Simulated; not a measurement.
## LaTe (Fm-3m): electron–phonon couplings under several functionals

Do a meta-GGA, a Hubbard U or exact exchange strengthen the electron–phonon matrix elements of LaTe (Fm-3m)?

Calculated with an electronic-structure code; DFT PBEsol, scalar-relativistic, plane waves, PAW, in the first sound run; inputs show where later runs differ.

**1. The structure**

Symmetry: Fm-3m, No. 225, cubic system. Conventional cell: a = 6.436 Å, b = 6.436 Å, c = 6.436 Å, α = 90.00°, β = 90.00°, γ = 90.00°. Nearest to La lie 6 Te at 3.22 Å. Nearest to Te lie 6 La at 3.22 Å. Farther neighbours and most contacts between anions are not listed.

Structure file:

```cif
data_structure
_symmetry_space_group_name_H-M 'P 1'
_symmetry_Int_Tables_number 1
_cell_length_a 4.5509
_cell_length_b 4.5509
_cell_length_c 4.5509
_cell_angle_alpha 60.000
_cell_angle_beta 60.000
_cell_angle_gamma 60.000
_cell_volume 66.65
loop_
_atom_site_label
_atom_site_type_symbol
_atom_site_fract_x
_atom_site_fract_y
_atom_site_fract_z
_atom_site_occupancy
La1 La 0.00000 0.00000 0.00000 1
Te2 Te 0.50000 0.50000 0.50000 1
```

**2. Relaxation**

Lattice constant and positions set the bands and the force constants, so the cell is relaxed first.

input.yaml reads:

```yaml
crystal:
  lattice:
    - [0.0, 3.218, 3.218]
    - [3.218, 0.0, 3.218]
    - [3.218, 3.218, 0.0]
  atoms:
    - { symbol: La, position: [0.0, 0.0, 0.0] }
    - { symbol: Te, position: [0.5, 0.5, 0.5] }
kpoints:
  mp_grid: { grid: [8, 8, 8] }
hamiltonian:
  xc: pbesol
scf:
  occupations: { method: gaussian, width: 0.1 }
output:
  forces: true
  stress: true
  eigenvalues: true
  write_density: true
  write_potential: true
  elf: true
  volumetric_format: npy
relax:
  adjacent_minimum: "off"
  f_tol: 0.005
  max_steps: 80
  cell: { stress_tol: 0.05 }
```

The run is started by

```console
> dft run input.yaml --threads 8 --pin off --max-ram 20480MiB --backend cpu --events-out ev --progress --plain --runs-dir out
```

Numbers of over 12 decimals in the logs are rounded to 6 here.

What it wrote:

```text
[the first part of the log is left out]
  E_xc         = -262.460836
  E_vxc        = -252.496445  (∫ρ·V_xc dr)
  E_paw        = -9915.303319  (= ΣΔE_a)
  E_vpaw       = -447.769556  (= ΣTr[D̂ρ^β])
  E_aug_tail   = -0.000220  (compensation charges beyond the density's cutoff)
  E_ewald      = -2378.585867
  E_core_change = 0.544325  (= ΣΔE_core)
  E_smearing   = -0.009382  (= −TS)
  E_closure    = 0.000000  (closes the sum)
  Σ components = -13065.993334   (vs F -13065.993334, Δ=0.00e0)
--- Forces (eV/Å), atoms counted from 1 ---
  atom   1  La     0.00000000    -0.00000000     0.00000000
  atom   2  Te    -0.00000000     0.00000000    -0.00000000
  max |Σ_I F_I| component: 1.64e-28 eV/Å
--- Stress (GPa, compression-positive) ---
       -0.035578      -0.000000      -0.000000
       -0.000000      -0.035578      -0.000000
       -0.000000      -0.000000      -0.035578
  P = ⅓ Tr σ = -0.0356 GPa (-0.356 kbar)
--- Band table (eV; the first three rows and the last of 29) ---
  k-point 0: bands = ["-25.7088", "-25.7088", "-25.6844", "-25.6844", "-25.6844", "-21.6878", "-5.3407", "-5.3407", "-5.3407", "-0.7205", "9.3730", "9.3730", "9.3730", "11.6286", "11.6286", "11.6286", "12.3247", "12.3247"]
  k-point 1: bands = ["-25.7089", "-25.7089", "-25.6844", "-25.6843", "-25.6843", "-21.6841", "-5.4294", "-5.3424", "-5.3424", "-0.5505", "8.6996", "8.9919", "8.9919", "11.6610", "11.8231", "11.8231", "12.6702", "12.6702"]
  k-point 2: bands = ["-25.7090", "-25.7090", "-25.6843", "-25.6841", "-25.6841", "-21.6752", "-5.6259", "-5.3465", "-5.3465", "-0.1406", "7.5665", "8.3545", "8.3545", "11.8016", "12.2826", "12.2826", "12.9759", "12.9759"]
  k-point 28: bands = ["-25.7115", "-25.7087", "-25.6840", "-25.6840", "-25.6833", "-21.6499", "-5.5648", "-5.5648", "-5.5246", "-0.0545", "7.6116", "8.1620", "8.1620", "12.1215", "12.1215", "12.9927", "12.9927", "13.0405"]
--- Relaxed structure (3 steps of the walk, 3 accepted, 1 SCFs on fresh bases) ---
  F+E_penalty+E_count = -13065.99333409 eV   max|allowed force component| = 9.466e-29 eV/Å   (the final SCF, on the basis selected at the relaxed cell)
  cell:  # Å, volume = 65.3250 Å³
    - [0, 3.196562, 3.196562]
    - [3.196562, 0, 3.196562]
    - [3.196562, 3.196562, 0]
  atoms:
    - { symbol: La, position: [0, 0, 0] }
    - { symbol: Te, position: [0.500000, 0.500000, 0.500000] }
```

Wall time 1.8 s (8 threads of Arm Neoverse V2, shared host); peak memory 0.45 GiB; 11 s of CPU time.

Step by step:

```tsv
step	energy less that of the first step (eV)	largest force component (eV/Å)	pressure (GPa)	volume (Å³)
1	0.0000	0.0000	-1.21	66.65
2	-0.0023	0.0000	1.01	64.27
3	-0.0054	0.0000	-0.04	65.32
4	-0.0053	0.0000	-0.04	65.32
```

The log counts 1 steps on a newly chosen plane-wave basis, not all of them marked here; energy and pressure can jump at such steps.

```tsv
conventional cell, symmetrised	before	after	change
a (Å)	6.436	6.393	-0.7 %
b (Å)	6.436	6.393	-0.7 %
c (Å)	6.436	6.393	-0.7 %
volume (Å³/atom)	33.32	32.66	-2.0 %
```

The relaxed structure:

```xyz
2
Lattice="0.0000 3.1966 3.1966 3.1966 0.0000 3.1966 3.1966 3.1966 0.0000" Properties=species:S:1:pos:R:3 pbc="T T T"
La    0.0000    0.0000    0.0000
Te    3.1966    3.1966    3.1966
```

This step gave:

* pressure: -0.03558 GPa
* volume per atom: 32.66 Å³/atom
* metallic on mesh: yes
* gap on the k-mesh: 0 eV

Electrostatic potential energy in the ac plane of the conventional cell at fractional y = 0.000, with atoms of La and Te within 0.2 Å of it. With pseudopotentials it is smooth inside the atoms' cores, unlike the true potential.

Ten even steps from '0' (-35 eV) to '9' (35 eV), each cell a mean:
```
201466459984565301
003566535644666420
345666654445666543
556666666666666665
666666666666666666
556666654455666665
445666531124566544
864565400002566448
984565302401466469
984565301201466459
644666420003566535
445666543345666654
666666665556666666
666666666666666666
455666665556666654
124566544445666531
002566448864565400
401466469984565302
```
Columns run along a (6.4 Å; values clipped at the 3rd and 97th percentile), rows up along c (6.4 Å), edges of the conventional cell, whose origin can differ from the input's. Atoms in or near the plane, at fractional coordinates: La at (0.00, 0.00), La at (0.50, 0.50), Te at (0.50, 0.00), Te at (0.00, 0.50).

ELF in the ac plane of the conventional cell at fractional y = 0.000, with atoms of La and Te within 0.2 Å of it. It is the smooth field of the valence electrons, not physical close to the nuclei.

Ten even steps from '_' (0.05) to '@' (0.81), each cell a mean:
```
::##@@++::****--____..++##==::%%@@==
%%@@%%--::**##++--::==**##--..**@@@@
%%##==....++####****####**--__::**%%
--::..__..--++********++==..____..::
====--::......::::::::........----==
######++::__..--++++==::__..==**####
++**####--..==%%@@@@@@**::..++##**++
..--**##==::##@@##++%%@@==::**##==..
__..++##==--%%%%::__++@@++::****::__
__..++##==::%%@@==::##@@++::****--__
::==**##--..**@@@@%%@@%%--::**##++--
**####**--__::**%%%%##==....++####**
****++==..____..::--::..__..--++****
::::........----======--::......::::
++==::__..==**##########++::__..--++
@@@@**::..++##**++++**####--..==%%@@
++%%@@==::**##==....--**##==::##@@##
__++@@++::****::____..++##==--%%%%::
```
Columns run along a (6.4 Å), rows up along c (6.4 Å), edges of the conventional cell, whose origin can differ from the input's. Atoms in or near the plane, at fractional coordinates: La at (0.00, 0.00), La at (0.50, 0.50), Te at (0.50, 0.00), Te at (0.00, 0.50).

Valence density in the ac plane of the conventional cell at fractional y = 0.000, with atoms of La and Te within 0.2 Å of it. It is the smooth field of the valence electrons, not physical close to the nuclei.

Values in e/Å³, 10 rows by 16 columns, each cell a mean:
```
 2  1  1  0  0  0  2  6  8  3  1  0  0  0  1  2
 1  1  0  0  0  0  0  1  1  0  0  0  0  0  0  1
 0  0  0  0  0  0  0  0  0  0  0  0  0  0  0  0
 1  1  0  0  0  0  1  1  1  1  0  0  0  0  1  1
12  5  1  0  0  1  1  2  2  2  1  0  0  0  2  9
 8  3  1  0  0  0  1  2  2  1  1  0  0  0  2  6
 1  0  0  0  0  0  0  1  1  1  0  0  0  0  0  1
 0  0  0  0  0  0  0  0  0  0  0  0  0  0  0  0
 1  1  0  0  0  0  1  1  1  1  0  0  0  0  1  1
 2  2  1  0  0  0  2  9 12  5  1  0  0  1  1  2
```
Columns run along a (6.4 Å), rows up along c (6.4 Å), edges of the conventional cell, whose origin can differ from the input's. Atoms in or near the plane, at fractional coordinates: La at (0.00, 0.00), La at (0.50, 0.50), Te at (0.50, 0.00), Te at (0.00, 0.50).

The largest force is now zero by symmetry and the largest stress component 0.036 GPa, small enough for phonons.

**3. Couplings from displaced supercells: Gaussian smearing of 0.3 eV**

Displaced supercells give the couplings at their own wavevectors under any functional, without linear response.

input.yaml reads:

```yaml
crystal:
  lattice:
    - [0.0, 3.1965619701, 3.1965619701]
    - [3.1965619701, 0.0, 3.1965619701]
    - [3.1965619701, 3.1965619701, 0.0]
  atoms:
    - { symbol: La, position: [0.0, 0.0, 0.0] }
    - { symbol: Te, position: [0.5, 0.5, 0.5] }
kpoints:
  mp_grid: { grid: [8, 8, 8] }
hamiltonian:
  xc: pbesol
scf:
  occupations: { method: gaussian, width: 0.3 }
output:
  eigenvalues: true
phonons:
  method: fd
  supercell: [2, 2, 2]
  temperatures: { t_max: 1000, t_step: 50 }
  qpath:
    path:
      - [[0.0, 0.0, 0.0], [0.5, 0.0, 0.5], [0.625, 0.25, 0.625]]
      - [[0.375, 0.375, 0.75], [0.0, 0.0, 0.0], [0.5, 0.5, 0.5], [0.5, 0.25, 0.75], [0.5, 0.0, 0.5]]
    npoints: 10
  commensurate_couplings: { mesh: [16, 16, 16] }
```

What it wrote:

```text
[...]
Crystal: 16 atoms, lattice volume = 522.600 Å³
Basis set: ecut = 420 eV, 10177 PW (Γ), exchange–correlation on 128×128×128 points (8 copies of the dense FFT grid, shifted against one another)
Bands: 144, of which v1, the nominal top of the filled ones, is band 108 counted from 1 (107 counted from 0)
Symmetry: 384 space group operations
k-points: 8 of 64
[...]
SCF iter   1: F=—  HF=-104528.196891 eV  |F-HF|=—  |Δ(HF+E_count)|=         —  Δρ=5.79e-8  dr2=2.07e-11  ethr=1.00e-12  ⟨swp⟩=10.5  Hψ=4228  notcnv=0
[...]
SCF iter   2: F=-104528.196891 eV  HF=-104528.196891 eV  |F-HF|=0.00e0  |Δ(HF+E_count)|=  1.46e-11  Δρ=3.11e-8  dr2=5.97e-12  ethr=1.00e-12  ⟨swp⟩=3.5  Hψ=2943  notcnv=0
SCF 1 converged in 2 iterations: F = -104528.196891 eV  dr2 = 5.97e-12
[...]
Crystal: 2 atoms, lattice volume = 65.325 Å³
Basis set: ecut = 420 eV, 1243 PW (Γ), exchange–correlation on 64×64×64 points (8 copies of the dense FFT grid, shifted against one another)
Bands: 18, of which v1, the nominal top of the filled ones, is band 14 counted from 1 (13 counted from 0)
Symmetry: 48 space group operations
k-points: 29 of 512
[...]
SCF iter   1: F=—  HF=-13066.027350 eV  |F-HF|=—  |Δ(HF+E_count)|=         —  Δρ=2.10e-3  dr2=4.17e-3  ethr=1.77e-3  ⟨swp⟩=4.9  Hψ=2257  notcnv=0
[...]
SCF iter   9: F=-13066.024611 eV  HF=-13066.024611 eV  |F-HF|=7.28e-12  |Δ(HF+E_count)|=    0.00e0  Δρ=9.18e-8  dr2=4.35e-12  ethr=1.00e-12  ⟨swp⟩=3.0  Hψ=1297  notcnv=0
SCF 2 converged in 9 iterations: F = -13066.024611 eV  dr2 = 4.35e-12
[...]
NSCF: frozen V_eff on 145 k-points
phonons: the bands overlap, so this run is a metal and interpolates without the dipole-dipole term. If the crystal is really an insulator or semiconductor, its LO-TO splitting is missing
Symmetry: 8 space group operations
k-points: 13 of 64 (time reversal used)
iter 1 solved again at ethr=1.79e-8 eV; its pass at ethr=3.10e-3 eV (dr2=3.87e-5 eV) is discarded
[...]
SCF iter   9: F=-104528.196875 eV  HF=-104528.196875 eV  |F-HF|=0.00e0  |Δ(HF+E_count)|=  2.91e-11  Δρ=8.63e-9  dr2=6.53e-13  ethr=1.00e-12  ⟨swp⟩=6.7  Hψ=7174  notcnv=0
SCF 3 converged in 9 iterations: F = -104528.196875 eV  dr2 = 6.53e-13
[...]
SCF iter   8: F=-104528.196872 eV  HF=-104528.196872 eV  |F-HF|=1.46e-11  |Δ(HF+E_count)|=  1.46e-11  Δρ=1.08e-8  dr2=1.25e-12  ethr=1.00e-12  ⟨swp⟩=6.9  Hψ=8054  notcnv=0
SCF 4 converged in 8 iterations: F = -104528.196872 eV  dr2 = 1.25e-12
[...]
SCF converged after 2 iterations
Free energy (F): -104528.196891 eV
[...]
Internal energy: -104527.690572 eV  (E = F + TS)
E sigma→0 (E₀):  -104527.943732 eV
Entropy (-TS):   -0.506319 eV (-31.645 meV/atom)
Fermi energy:    11.622569 eV
[...]
--- Band table (eV; the first three rows and the last of 8) ---
  k-point 0: bands = [... 104 lower, 9.9875, 9.9875, 9.9875, 11.6306, 11.6306, 11.6306, 12.3278, 12.3278, ... 32 higher]
  k-point 1: bands = [... 104 lower, 10.4653, 10.4653, 10.4653, 11.6640, 11.8257, 11.8257, 12.1865, 12.2228, ... 32 higher]
  k-point 2: bands = [... 104 lower, 11.3423, 11.3423, 11.3423, 11.3423, 11.3423, 11.3423, 11.8057, 11.8057, ... 32 higher]
  k-point 7: bands = [... 104 lower, 11.2929, 11.2929, 11.2929, 11.2929, 12.1997, 12.1997, 12.1997, 12.1997, ... 32 higher]
--- Phonons: 2 displaced members + reference (amplitude 0.0025 Å, Σ member SCF iterations 17) ---
  symmetry images taken by strict's conditions (phonons.symmetry_images: auto; settled by the electron–phonon couplings asked for (phonons.commensurate_couplings))
  ASR residual: 1.752e-4 → 0.000e0 eV/Å²; symmetrization residual: 8.896e-5 eV/Å²
  largest component of a force at the reference: 7.7e-29 eV/Å
  ASR residual per site (eV/Å²): 1.36e-4 1.75e-4
  Γ frequencies (cm⁻¹): 0.00 0.00 0.00 155.08 155.08 155.08
  density of states and harmonic sums: on the 18×18×18 q-mesh, interpolated from the force constants of a 2×2×2 supercell (no non-analytic term)
  largest difference from the sums on the solved wave vectors: F 9.74e-2 eV, S 1.30e-4 and C_V 3.23e-5 eV/K
  zero-point energy: 0.037670 eV/cell   skipped modes (ω ≤ 0): 3   left out of the sums: 8.57e-5 of the cell's modes: C_V's classical limit lies that fraction below 3 k_B per atom; for a crystal, a wire or a layer, F and S can be off by more, and a phonons.interpolated_qmesh denser along its periods is the remedy for the sampling
--- Electron–phonon couplings at the supercell's wavevectors ---
  state of the undisplaced supercell: not shown to be the lowest
  width 0.196 eV: 0.7822 states/eV per spin and cell of the deck; 1.4 effective pairs of levels carry the sum of the wavevector with the fewest (too few for a mean over the Fermi surface: type a denser kpoints.mp_grid, or phonons.commensurate_couplings.mesh where the run serves it)
[...]
the sum of the mean-square elements of a wavevector's modes changes by up to 168 % from one width to the next
  largest symmetry spillage (the part of a state that a symmetry operation carries out of the states read, times the state's relative weight): 8.3e-15; largest part of a state at the Fermi level at other wavevectors: 4.9e-15; largest part that the displaced supercells' bands leave out of one (if empty, times its weight): 1.7e-6; largest element of a rigid motion over the largest of one site's: 1.2e-14
--- Electron–phonon couplings at the supercell's wavevectors, on the mesh [16, 16, 16] ---
  state of the deck's cell: not shown to be the lowest (behind its own solve no lower one is searched for)
  the Fermi level of this mesh's own levels, counted from the SCF's: 0.0117 eV
[...]
```

Elapsed: 38 s, on 8 threads; peak memory 3.3 GiB.

Reading the cycles: dr2 is the Hartree energy of the density residual (eV), the measure of convergence; HF is the Harris–Foulkes estimate of the energy, which meets the free energy F at convergence.

This step gave:

```yaml
zero_point_energy: 0.03767 eV/cell
share_of_imaginary_modes_in_the_plain_interpolation_between_solved_wavevectors: 0
highest_frequency_solved_or_plainly_interpolated: 155.1 cm⁻¹
debye_temperature_second_moment: 202 K
```

At the supercell's wavevectors; few wavevectors, no converged lambda. Couplings at the supercell's wavevectors:

```tsv
channel	q1	q2	q3	star	mode	omega (meV)	lambda, width 0.196 eV	lambda, width 0.393 eV	<D²> (eV/Å)², width 0.196 eV	<D²> (eV/Å)², width 0.393 eV
1	0	0	0	1	4	19.23	0.003347	0.004791	0.01463	0.03919
1	0	0	0	1	5	19.23	0.003347	0.004791	0.01463	0.03919
1	0	0	0	1	6	19.23	0.003347	0.004791	0.01463	0.03919
1	0	0	0.5	4	1	10.99	0.5521	0.364	2.361	1.988
1	0	0	0.5	4	2	12.31	0.03492	0.02549	0.1872	0.1746
1	0	0	0.5	4	3	12.31	0.03492	0.02549	0.1872	0.1746
1	0	0	0.5	4	4	14.52	0.03116	0.02248	0.2135	0.1967
1	0	0	0.5	4	5	14.52	0.03116	0.02248	0.2135	0.1967
1	0	0	0.5	4	6	15.29	0.04367	0.02425	0.3322	0.2356
1	0	0.5	0.5	3	1	5.413	0.1261	0.1892	0.1741	0.2959
1	0	0.5	0.5	3	2	5.573	0.01478	0.02432	0.02156	0.04019
1	0	0.5	0.5	3	3	5.573	0.01478	0.02432	0.02156	0.04019
1	0	0.5	0.5	3	4	18.12	0.01096	0.007905	0.1678	0.1372
1	0	0.5	0.5	3	5	18.38	0.02637	0.01852	0.4174	0.3321
1	0	0.5	0.5	3	6	18.38	0.02637	0.01852	0.4174	0.3321
```

At the supercell's wavevectors; few wavevectors, no converged lambda. The same on a denser k mesh:

```tsv
channel	q1	q2	q3	star	mode	omega (meV)	lambda, width 0.196 eV	lambda, width 0.393 eV	<D²> (eV/Å)², width 0.196 eV	<D²> (eV/Å)², width 0.393 eV
1	0	0	0	1	4	19.23	0.004102	0.003815	0.01984	0.03304
1	0	0	0	1	5	19.23	0.004102	0.003815	0.01984	0.03304
1	0	0	0	1	6	19.23	0.004102	0.003815	0.01984	0.03304
1	0	0	0.5	4	1	10.99	0.322	0.3041	1.846	1.75
1	0	0	0.5	4	2	12.31	0.02254	0.02502	0.162	0.1805
1	0	0	0.5	4	3	12.31	0.02254	0.02502	0.162	0.1805
1	0	0	0.5	4	4	14.52	0.02275	0.01973	0.2089	0.1819
1	0	0	0.5	4	5	14.52	0.02275	0.01973	0.2089	0.1819
1	0	0	0.5	4	6	15.29	0.02661	0.02143	0.2714	0.2194
1	0	0.5	0.5	3	1	5.413	0.2409	0.1941	0.3013	0.2861
1	0	0.5	0.5	3	2	5.573	0.03377	0.02867	0.04462	0.04464
1	0	0.5	0.5	3	3	5.573	0.03377	0.02867	0.04462	0.04464
1	0	0.5	0.5	3	4	18.12	0.01203	0.008859	0.1669	0.1449
1	0	0.5	0.5	3	5	18.38	0.01814	0.01799	0.2601	0.3041
1	0	0.5	0.5	3	6	18.38	0.01814	0.01799	0.2601	0.3041
```

Among the solved wavevectors the lowest mode, translations apart, is 43.7 cm⁻¹, so these are real on this k mesh.

(Part 1 of 2 ends here.)

[Logs are printed without paths, hosts, clocks, repeated set-up lines and the standing remarks that a program may print on its own settings, such as how far it seeks lower states.]

[Hosts, paths, dates, database ids (printed as entryN), source tags and the programs' standing remarks are cut or masked in the printed files.]
